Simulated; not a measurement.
# Decaying states in the gap of TlNO3

Wanted: the relaxed cell of TlNO3, its band edges and its decay constants. It is built by putting N for P, O for S in the TlPS3 structure of space group Immm, with the volume rescaled by atomic radii. The parent structure comes from the Materials Project.

Program: an electronic-structure code. Level of theory: LDA DFT, plane waves, PAW files, in the first sound run; inputs show where later runs differ. Results are calculated unless marked as measured.

The structure was built from a prototype and need not be the compound's stable phase.

### Step 1. The structure

The structure is orthorhombic, space group Immm (No. 71). Conventional cell: a = 5.876 Å, b = 6.790 Å, c = 7.631 Å, α = 90.00°, β = 90.00°, γ = 90.00°. Tl has 4 O at 2.83 Å nearest. Nearest to N lie 4 O at 1.66 to 1.80 Å. Nearest to O lie 1 N at 1.66 Å. Nearest to O lie 2 N at 1.80 Å. It derives from TlPS3. N for P, O for S in the TlPS3 structure of space group Immm. Farther neighbours and most contacts between anions are not listed.

As a file:

```cif
data_structure
_symmetry_space_group_name_H-M 'P 1'
_symmetry_Int_Tables_number 1
_cell_length_a 5.8921
_cell_length_b 5.8921
_cell_length_c 5.8921
_cell_angle_alpha 120.180
_cell_angle_beta 109.638
_cell_angle_gamma 99.277
_cell_volume 152.23
loop_
_atom_site_label
_atom_site_type_symbol
_atom_site_fract_x
_atom_site_fract_y
_atom_site_fract_z
_atom_site_occupancy
Tl1 Tl 0.26042 0.00000 0.26042 1
Tl2 Tl 0.73958 0.00000 0.73958 1
N3 N 0.33746 0.33746 0.00000 1
N4 N 0.66254 0.66254 0.00000 1
O5 O 0.22295 0.98285 0.75990 1
O6 O 0.77705 0.53695 0.75990 1
O7 O 0.30766 0.50000 0.80766 1
O8 O 0.69234 0.50000 0.19234 1
O9 O 0.77705 0.01715 0.24010 1
O10 O 0.22295 0.46305 0.24010 1
```

### Step 2. Cell and atoms at rest

The substituted atoms don't fit the parent's cell, so cell and atoms relax together. A small smearing keeps the run stable in case the gap closes on the way.

The input, input.yaml:

```yaml
crystal:
  lattice:
    - [-2.9380318657, 3.3947894626, 3.8157498588]
    - [2.9380318657, -3.3947894626, 3.8157498588]
    - [2.9380318657, 3.3947894626, -3.8157498588]
  atoms:
    - { symbol: Tl, position: [0.26042028, 0.0, 0.26042028] }
    - { symbol: Tl, position: [0.73957972, 0.0, 0.73957972] }
    - { symbol: "N", position: [0.33745806, 0.33745806, 0.0] }
    - { symbol: "N", position: [0.66254194, 0.66254194, 0.0] }
    - { symbol: O, position: [0.22294754, 0.98284965, 0.75990211] }
    - { symbol: O, position: [0.77705246, 0.53695457, 0.75990211] }
    - { symbol: O, position: [0.30765998, 0.5, 0.80765998] }
    - { symbol: O, position: [0.69234002, 0.5, 0.19234002] }
    - { symbol: O, position: [0.77705246, 0.01715035, 0.24009789] }
    - { symbol: O, position: [0.22294754, 0.46304543, 0.24009789] }
kpoints:
  mp_grid: { grid: [6, 6, 6] }
scf:
  occupations: { method: gaussian, width: 0.03 }
hamiltonian:
  xc: lda
output:
  forces: true
  stress: true
relax:
  f_tol: 0.02
  max_steps: 60
  cell: {}
```

Launch:

```
dft run input.yaml --threads 2 --pin off --max-ram 4096MiB --backend cpu --events-out ev --progress --plain --runs-dir out
```

Numbers of over 12 decimals in the logs are rounded to 6 here.

Output:

```text
Engine: dft, x86_64-unknown-linux-gnu
Pseudopotentials: kind: paw
Pseudopotential: Tl, paw, valence charge 13, recommended cutoff 420 eV (normal), Tl.paw
Pseudopotential: N, paw, valence charge 5, recommended cutoff 420 eV (normal), N.paw
Pseudopotential: O, paw, valence charge 6, recommended cutoff 420 eV (normal), O.paw
Functional definition: SPW92
  exchange = slater_x
  correlation = pw_c
Crystal: 10 atoms, lattice volume = 152.233 Å³
Basis set: ecut = 420 eV, 2951 PW (Γ)
Bands: 46, of which v1, the nominal top of the filled ones, is band 36 counted from 1 (35 counted from 0)
Symmetry: 8 space group operations
Space group: Immm (ITA 71), of the structure as read, at distance tolerance 5.3e-5 Å
k-points: 46 of 216
Non-local potential: Tl, projectors of the file, l = 0: 2, l = 1: 2, l = 2: 2, l = 3: 1
Non-local potential: N, projectors of the file, l = 0: 2, l = 1: 2, l = 2: 1
Non-local potential: O, projectors of the file, l = 0: 2, l = 1: 2, l = 2: 1
PAW form: soft (Blöchl's): semilocal exchange-correlation on the pseudo side does not see the compensation charge
PAW frozen core: Tl, regenerated for the run's functional, and the local potential with it (the file was generated under x = pbe(κ = 0.804, μ = 0.219515), c = pbe(β = 0.066725))
PAW frozen core: N, regenerated for the run's functional, and the local potential with it (the file was generated under x = pbe(κ = 0.804, μ = 0.219515), c = pbe(β = 0.066725))
PAW frozen core: O, regenerated for the run's functional, and the local potential with it (the file was generated under x = pbe(κ = 0.804, μ = 0.219515), c = pbe(β = 0.066725))
PAW one-centre angular grid: Tl, 590 points (default); XC on 64 Gauss nodes
PAW one-centre angular grid: N, 110 points (default); XC on 64 Gauss nodes
PAW one-centre angular grid: O, 110 points (default); XC on 64 Gauss nodes
Initial density: superposition of atomic densities (neutral atoms: chi_scale 0, normalization atom), corrected by the library's trained network
Initial wavefunctions: pseudopotential atomic-orbital guess
Functional: x = slater, c = lda
SCF iter   1: F=—  HF=-26348.854665 eV  |F-HF|=—  |Δ(HF+E_count)|=         —  Δρ=2.02e-2  dr2=5.71e-1  ethr=1.77e-3  ⟨swp⟩=5.2  Hψ=6965  notcnv=0  defer=23
preconditioner: auto → LDOS  [metal: Δε(μ)=0.004 eV  Ē_g=10.655 eV  σ=0.030 eV  W_gap=0.07  n_scr=34 (ndim 8)  ℏωp=25.5 eV  f_vac=0.049  D(μ)=7.81/eV (n_scr^D=70)  β→1.0]
SCF iter   2: F=—  HF=-26348.773440 eV  |F-HF|=—  |Δ(HF+E_count)|=   8.12e-2  Δρ=9.20e-3  dr2=2.24e-1  ethr=7.93e-4  ⟨swp⟩=3.0  Hψ=4399  notcnv=0  defer=81
SCF iter   3: F=—  HF=-26348.735147 eV  |F-HF|=—  |Δ(HF+E_count)|=   3.83e-2  Δρ=7.76e-3  dr2=9.66e-2  ethr=3.11e-4  ⟨swp⟩=2.0  Hψ=3706  notcnv=0  defer=81
SCF iter   4: F=—  HF=-26348.718400 eV  |F-HF|=—  |Δ(HF+E_count)|=   1.67e-2  Δρ=3.31e-3  dr2=2.07e-2  ethr=1.34e-4  ⟨swp⟩=2.0  Hψ=2534  notcnv=0  defer=81
SCF iter   5: F=—  HF=-26348.714167 eV  |F-HF|=—  |Δ(HF+E_count)|=   4.23e-3  Δρ=1.29e-3  dr2=3.82e-3  ethr=2.87e-5  ⟨swp⟩=2.2  Hψ=3143  notcnv=0  defer=81
SCF iter   6: F=—  HF=-26348.713106 eV  |F-HF|=—  |Δ(HF+E_count)|=   1.06e-3  Δρ=4.62e-4  dr2=3.02e-4  ethr=5.31e-6  ⟨swp⟩=2.0  Hψ=3345  notcnv=0  defer=81
SCF iter   7: F=—  HF=-26348.713091 eV  |F-HF|=—  |Δ(HF+E_count)|=   1.49e-5  Δρ=2.41e-4  dr2=9.67e-5  ethr=4.19e-7  ⟨swp⟩=2.1  Hψ=3285  notcnv=0  defer=81
SCF iter   8: F=—  HF=-26348.713084 eV  |F-HF|=—  |Δ(HF+E_count)|=   7.60e-6  Δρ=1.30e-4  dr2=2.76e-5  ethr=1.34e-7  ⟨swp⟩=2.3  Hψ=3161  notcnv=0  defer=81
SCF iter   9: F=—  HF=-26348.713080 eV  |F-HF|=—  |Δ(HF+E_count)|=   3.20e-6  Δρ=7.42e-5  dr2=7.84e-6  ethr=3.83e-8  ⟨swp⟩=1.7  Hψ=2132  notcnv=0  defer=81
SCF iter  10: F=—  HF=-26348.713079 eV  |F-HF|=—  |Δ(HF+E_count)|=   1.01e-6  Δρ=3.08e-5  dr2=1.32e-6  ethr=1.09e-8  ⟨swp⟩=1.1  Hψ=2054  notcnv=0  defer=81
SCF iter  11: F=—  HF=-26348.713079 eV  |F-HF|=—  |Δ(HF+E_count)|=   1.15e-7  Δρ=1.07e-5  dr2=2.01e-7  ethr=1.84e-9  ⟨swp⟩=1.1  Hψ=2054  notcnv=0  defer=81
SCF iter  12: F=-26348.713079 eV  HF=-26348.713079 eV  |F-HF|=1.03e-8  |Δ(HF+E_count)|=   1.37e-8  Δρ=2.79e-6  dr2=1.28e-8  ethr=1.39e-10  ⟨swp⟩=3.2  Hψ=5639  notcnv=0
SCF 1 converged in 12 iterations: F = -26348.713079 eV  dr2 = 1.28e-8
  greatest PAW one-centre occupation: 0.967 electrons in one spin orbital (limit 2), on the Tl atom at site 1 (counted from 0), in its partial waves of l = 2
relax step   1: F+E_penalty+E_count = -26348.71307932 eV  Δ(F+E_penalty+E_count) = +0.000e0 eV  max|allowed force component| = 5.341e0 eV/Å  Δτ_max = 0.0000 Å  P = -23.326 GPa  Ω = 152.233 Å³  (12 SCF iters, dr2 threshold 1.00e-7 eV, accepted)
Crystal: 10 atoms, lattice volume = 136.932 Å³
Basis set: ecut = 420 eV, 2711 PW (Γ)
Initial density: handed on by an earlier stage of this run
Initial wavefunctions: those handed on with the density
SCF iter   1: F=—  HF=-26355.689754 eV  |F-HF|=—  |Δ(HF+E_count)|=         —  Δρ=6.33e-2  dr2=3.79e0  ethr=3.10e-3  ⟨swp⟩=4.3  Hψ=6794  notcnv=0  defer=1
preconditioner: auto → Resta (q_TF=auto, 2.451 Å⁻¹)  ε∞=5.4  [insulator: Δε(μ)=1.058 eV  Ē_g=12.828 eV  σ=0.030 eV  W_gap=1.00  n_scr=34 (ndim 8)  ℏωp=26.9 eV  f_vac=0.050  D(μ)=0.00/eV (n_scr^D=0)  ε∞_Penn≈5.4]
SCF iter   2: F=—  HF=-26355.204820 eV  |F-HF|=—  |Δ(HF+E_count)|=   4.85e-1  Δρ=3.86e-2  dr2=1.19e0  ethr=3.10e-3  ⟨swp⟩=2.1  Hψ=3445  notcnv=0  defer=259
SCF iter   3: F=—  HF=-26355.044036 eV  |F-HF|=—  |Δ(HF+E_count)|=   1.61e-1  Δρ=1.96e-2  dr2=2.67e-1  ethr=1.65e-3  ⟨swp⟩=2.0  Hψ=2694  notcnv=0  defer=250
SCF iter   4: F=—  HF=-26355.022986 eV  |F-HF|=—  |Δ(HF+E_count)|=   2.10e-2  Δρ=1.29e-2  dr2=1.79e-1  ethr=3.71e-4  ⟨swp⟩=2.0  Hψ=2774  notcnv=0  defer=250
SCF iter   5: F=—  HF=-26354.992378 eV  |F-HF|=—  |Δ(HF+E_count)|=   3.06e-2  Δρ=2.75e-3  dr2=8.92e-3  ethr=2.49e-4  ⟨swp⟩=2.0  Hψ=2811  notcnv=0  defer=250
SCF iter   6: F=—  HF=-26354.990875 eV  |F-HF|=—  |Δ(HF+E_count)|=   1.50e-3  Δρ=1.19e-3  dr2=2.88e-3  ethr=1.24e-5  ⟨swp⟩=2.2  Hψ=3916  notcnv=0  defer=251
SCF iter   7: F=—  HF=-26354.990488 eV  |F-HF|=—  |Δ(HF+E_count)|=   3.87e-4  Δρ=5.72e-4  dr2=6.14e-4  ethr=4.00e-6  ⟨swp⟩=1.0  Hψ=1859  notcnv=0  defer=251
SCF iter   8: F=—  HF=-26354.990392 eV  |F-HF|=—  |Δ(HF+E_count)|=   9.64e-5  Δρ=1.09e-4  dr2=1.83e-5  ethr=8.53e-7  ⟨swp⟩=1.5  Hψ=1886  notcnv=0  defer=251
SCF iter   9: F=—  HF=-26354.990389 eV  |F-HF|=—  |Δ(HF+E_count)|=   2.39e-6  Δρ=2.29e-5  dr2=1.28e-6  ethr=2.55e-8  ⟨swp⟩=2.1  Hψ=2770  notcnv=0  defer=251
[...]
relax step   7: F+E_penalty+E_count = -26359.37609028 eV  Δ(F+E_penalty+E_count) = +3.071e-3 eV  max|allowed force component| = 3.693e-2 eV/Å  Δτ_max = 0.0312 Å  P = +0.109 GPa  Ω = 147.943 Å³  energy of the carried Pulay correction = +2.332e-2 eV  (7 SCF iters, dr2 threshold 1.00e-6 eV, accepted)
relax step   8: F+E_penalty+E_count = -26359.37449832 eV  Δ(F+E_penalty+E_count) = +1.592e-3 eV  max|allowed force component| = 2.002e-2 eV/Å  Δτ_max = 0.0097 Å  P = +0.040 GPa  Ω = 148.420 Å³  energy of the carried Pulay correction = +2.070e-2 eV  (7 SCF iters, dr2 threshold 8.52e-8 eV, accepted)
relax step   9: F+E_penalty+E_count = -26359.37434865 eV  Δ(F+E_penalty+E_count) = +1.497e-4 eV  max|allowed force component| = 1.220e-2 eV/Å  Δτ_max = 0.0025 Å  P = -0.039 GPa  Ω = 148.458 Å³  energy of the carried Pulay correction = +2.049e-2 eV  (6 SCF iters, dr2 threshold 2.51e-8 eV, accepted)
relax step  10: F+E_penalty+E_count = -26359.36736998 eV  Δ(F+E_penalty+E_count) = +6.979e-3 eV  max|allowed force component| = 1.898e-2 eV/Å  Δτ_max = 0.0000 Å  P = -0.156 GPa  Ω = 148.458 Å³  stress off target by 4.84e-1 GPa  SCF on the basis re-selected at this cell (its energy is not comparable with the rows above)  (7 SCF iters)
relax step  11: F+E_penalty+E_count = -26359.37097667 eV  Δ(F+E_penalty+E_count) = -3.607e-3 eV  max|allowed force component| = 2.023e-2 eV/Å  Δτ_max = 0.0101 Å  P = +0.041 GPa  Ω = 148.011 Å³  energy of the carried Pulay correction = +1.241e-3 eV  (6 SCF iters, dr2 threshold 5.86e-7 eV, accepted)
relax step  12: F+E_penalty+E_count = -26359.37026427 eV  Δ(F+E_penalty+E_count) = +7.124e-4 eV  max|allowed force component| = 1.501e-2 eV/Å  Δτ_max = 0.0018 Å  P = +0.038 GPa  Ω = 148.162 Å³  energy of the carried Pulay correction = +3.059e-4 eV  (7 SCF iters, dr2 threshold 4.36e-8 eV, accepted)
relax step  13: F+E_penalty+E_count = -26359.37042330 eV  Δ(F+E_penalty+E_count) = -1.590e-4 eV  max|allowed force component| = 8.692e-3 eV/Å  Δτ_max = 0.0039 Å  P = +0.022 GPa  Ω = 148.156 Å³  energy of the carried Pulay correction = +3.797e-4 eV  (7 SCF iters, dr2 threshold 1.50e-8 eV, accepted)
relax step  14: F+E_penalty+E_count = -26359.36993361 eV  Δ(F+E_penalty+E_count) = +4.897e-4 eV  max|allowed force component| = 2.053e-3 eV/Å  Δτ_max = 0.0007 Å  P = -0.004 GPa  Ω = 148.247 Å³  energy of the carried Pulay correction = -1.347e-4 eV  (6 SCF iters, dr2 threshold 1.02e-8 eV, accepted)
relax step  15: F+E_penalty+E_count = -26359.37089375 eV  Δ(F+E_penalty+E_count) = -9.601e-4 eV  max|allowed force component| = 1.767e-3 eV/Å  Δτ_max = 0.0000 Å  P = +0.006 GPa  Ω = 148.247 Å³  stress off target by 9.49e-2 GPa  SCF on the basis re-selected at this cell (its energy is not comparable with the rows above)  (6 SCF iters)
relax step  16: F+E_penalty+E_count = -26359.36984953 eV  Δ(F+E_penalty+E_count) = +1.044e-3 eV  max|allowed force component| = 6.857e-3 eV/Å  Δτ_max = 0.0036 Å  P = -0.018 GPa  Ω = 148.412 Å³  energy of the carried Pulay correction = -1.313e-3 eV  (6 SCF iters, dr2 threshold 2.25e-8 eV, accepted)
iter 1 solved again at ethr=1.84e-7 eV; its pass at ethr=3.10e-3 eV (dr2=1.32e-4 eV) is discarded
SCF iter   1: F=—  HF=-26359.371076 eV  |F-HF|=—  |Δ(HF+E_count)|=         —  Δρ=5.27e-5  dr2=2.65e-7  ethr=1.84e-7  ⟨swp⟩=3.7  Hψ=14496  notcnv=0
preconditioner: auto → Resta (q_TF=auto, 2.418 Å⁻¹)  ε∞=4.3  [insulator: Δε(μ)=2.742 eV  Ē_g=14.146 eV  σ=0.030 eV  W_gap=1.00  n_scr=34 (ndim 8)  ℏωp=25.9 eV  f_vac=0.136  D(μ)=0.00/eV (n_scr^D=0)  ε∞_Penn≈4.3]
SCF iter   2: F=—  HF=-26359.371080 eV  |F-HF|=—  |Δ(HF+E_count)|=   3.67e-6  Δρ=2.67e-5  dr2=7.23e-8  ethr=3.69e-10  ⟨swp⟩=2.7  Hψ=3807  notcnv=0
SCF iter   3: F=—  HF=-26359.371081 eV  |F-HF|=—  |Δ(HF+E_count)|=   1.16e-6  Δρ=6.47e-6  dr2=4.65e-8  ethr=1.00e-10  ⟨swp⟩=2.0  Hψ=3678  notcnv=0
SCF iter   4: F=—  HF=-26359.371081 eV  |F-HF|=—  |Δ(HF+E_count)|=  4.33e-10  Δρ=7.52e-7  dr2=9.43e-10  ethr=6.46e-11  ⟨swp⟩=2.0  Hψ=2882  notcnv=0
SCF iter   5: F=—  HF=-26359.371081 eV  |F-HF|=—  |Δ(HF+E_count)|=  1.46e-11  Δρ=3.10e-7  dr2=2.23e-10  ethr=1.31e-12  ⟨swp⟩=2.4  Hψ=3812  notcnv=0
SCF iter   6: F=-26359.371081 eV  HF=-26359.371081 eV  |F-HF|=3.64e-11  |Δ(HF+E_count)|=  6.55e-11  Δρ=1.62e-7  dr2=7.59e-11  ethr=1.00e-12  ⟨swp⟩=4.0  Hψ=6953  notcnv=0
SCF 17 converged in 6 iterations: F = -26359.371081 eV  dr2 = 7.59e-11
relax step  17: F+E_penalty+E_count = -26359.37108100 eV  Δ(F+E_penalty+E_count) = -1.231e-3 eV  max|allowed force component| = 7.421e-3 eV/Å  Δτ_max = 0.0000 Å  P = -0.005 GPa  Ω = 148.412 Å³  stress off target by 4.63e-2 GPa  SCF on the basis re-selected at this cell (its energy is not comparable with the rows above)  (6 SCF iters)
basis re-selected at this cell: Δ(F+E_penalty+E_count) = -1.231e-3 eV, ΔP = +0.013 GPa vs the last step (what re-selecting the basis moved, of the pressure what is left beyond the Pulay correction that the steps carried, after the strain that the cell walked since its last selection, with what the two solves' SCF thresholds leave and, on support functions, any second-order correction that the steps lacked; it is no m [...]
SCF converged after 6 iterations
Free energy (F): -26359.371081 eV
Harris-Foulkes:  -26359.371081 eV  (|F-HF|=3.64e-11)
Internal energy: -26359.371081 eV  (E = F + TS)
E sigma→0 (E₀):  -26359.371081 eV
Fermi energy:    5.337089 eV
--- Per-component energies (eV) ---
  E_band       = -325.294023
  E_kinetic    = 1963.795990
  E_local      = -5745.508812  (includes V_loc(G=0)·N_el)
  E_nonlocal   = 1038.985671
  E_hartree    = 2102.046334
  E_xc         = -1004.394787
  E_vxc        = -987.274174  (∫ρ·V_xc dr)
  E_paw        = -20847.094595  (= ΣΔE_a)
  E_vpaw       = -799.400614  (= ΣTr[D̂ρ^β])
  E_aug_tail   = 0.014999  (compensation charges beyond the density's cutoff)
  E_ewald      = -3867.674377
  E_core_change = 0.458495  (= ΣΔE_core)
  E_smearing   = -0.000000  (= −TS)
  E_closure    = -0.000000  (closes the sum)
  Σ components = -26359.371081   (vs F -26359.371081, Δ=0.00e0)
--- Forces (eV/Å), atoms counted from 1 ---
  atom   1  Tl     0.00000000     0.00351119     0.00000000
  atom   2  Tl     0.00000000    -0.00351119     0.00000000
  atom   3  N      0.00000000     0.00000000    -0.00742065
  atom   4  N      0.00000000     0.00000000     0.00742065
  atom   5  O      0.00443602     0.00000000     0.00566300
  atom   6  O      0.00443602    -0.00000000    -0.00566300
  atom   7  O      0.00000000     0.00022563     0.00000000
  atom   8  O      0.00000000    -0.00022563     0.00000000
  atom   9  O     -0.00443602     0.00000000    -0.00566300
  atom  10  O     -0.00443602     0.00000000     0.00566300
  max |Σ_I F_I| component: 3.04e-18 eV/Å
--- Stress (GPa, compression-positive) ---
       -0.046308       0.000000       0.000000
        0.000000       0.045988       0.000000
        0.000000       0.000000      -0.014368
  P = ⅓ Tr σ = -0.0049 GPa (-0.049 kbar)
--- Relaxed structure (14 steps of the walk, 14 accepted, 3 SCFs on fresh bases) ---
  F+E_penalty+E_count = -26359.37108100 eV   max|allowed force component| = 7.421e-3 eV/Å   (the final SCF, on the basis selected at the relaxed cell)
  cell:  # Å, volume = 148.4119 Å³
    - [-2.773508, 3.485591, 3.837982]
    - [2.773508, -3.485591, 3.837982]
    - [2.773508, 3.485591, -3.837982]
  atoms:
    - { symbol: Tl, position: [0.253272, -1.8942296861514596e-18, 0.253272] }
    - { symbol: Tl, position: [0.746728, -1.894229686151462e-18, 0.746728] }
    - { symbol: N, position: [0.351982, 0.351982, -2.1659933763284158e-18] }
    - { symbol: N, position: [0.648018, 0.648018, -2.1659933763284196e-18] }
    - { symbol: O, position: [0.272466, 1.076889, 0.804424] }
    - { symbol: O, position: [0.727534, 0.531958, 0.804424] }
    - { symbol: O, position: [0.342239, 0.5, 0.842239] }
    - { symbol: O, position: [0.657761, 0.5, 0.157761] }
    - { symbol: O, position: [0.727534, -0.076889, 0.195576] }
    - { symbol: O, position: [0.272466, 0.468042, 0.195576] }
```

Run time: 1.7 min. Hardware: 2 threads of Intel Xeon Platinum 8375C at 2.90GHz (Ice Lake), shared host; peak memory 0.61 GiB.

The steps of the relaxation:

```csv
step,energy less that of the first step (eV),largest force component (eV/Å),pressure (GPa),volume (Å³)
1,0.0000,5.3414,-23.33,152.23
2,-6.2773,5.3404,-15.88,136.93
3,-10.1384,1.6936,6.86,130.11
4,-10.3912,1.0733,4.84,131.32
5,-10.5700,1.5360,1.98,146.26
6,-10.6661,0.0596,0.68,146.27
7,-10.6630,0.0369,0.11,147.94
8,-10.6614,0.0200,0.04,148.42
9,-10.6613,0.0122,-0.04,148.46
10*,-10.6543,0.0190,-0.16,148.46
11,-10.6579,0.0202,0.04,148.01
12,-10.6572,0.0150,0.04,148.16
13,-10.6573,0.0087,0.02,148.16
14,-10.6569,0.0021,0.00,148.25
15*,-10.6578,0.0018,0.01,148.25
16,-10.6568,0.0069,-0.02,148.41
17*,-10.6580,0.0074,0.00,148.41
```

Relaxation steps marked * repeat the geometry before them on a plane-wave basis chosen anew for their cell, so energy and pressure can jump there.

The run keeps the 8 symmetry operations that it works with, so distortions that break them were not tested.

```csv
"conventional cell, symmetrised",before,after,change
a (Å),5.876,5.547,-5.6 %
b (Å),6.790,6.971,+2.7 %
c (Å),7.631,7.676,+0.6 %
volume (Å³/atom),15.22,14.84,-2.5 %
```

The atoms that moved most (Å, as changes of fractional coordinates times the final cell):

```csv
atom,dx,dy,dz,length
O5,0.247,0.000,0.380,0.453
O10,-0.247,0.000,0.380,0.453
O6,0.247,0.000,-0.380,0.453
O9,-0.247,0.000,-0.380,0.453
O7,0.000,0.241,0.000,0.241
O8,0.000,-0.241,0.000,0.241
N4,0.000,0.000,-0.111,0.111
N3,0.000,0.000,0.111,0.111
```

Numbers from this step:

```
free energy  : -26359.3711 eV
Fermi energy : 5.337 eV
pressure     : -0.004896 GPa
```

The largest force component on a free atom ends at 0.0074 eV/Å.

[end of part 1 of 3]

[Logs are printed without paths, hosts, clocks, repeated set-up lines and the standing remarks that a program may print on its own settings, such as how far it seeks lower states.]

[Hosts, paths, dates, database ids (printed as entryN), source tags and the programs' standing remarks are cut or masked in the printed files.]
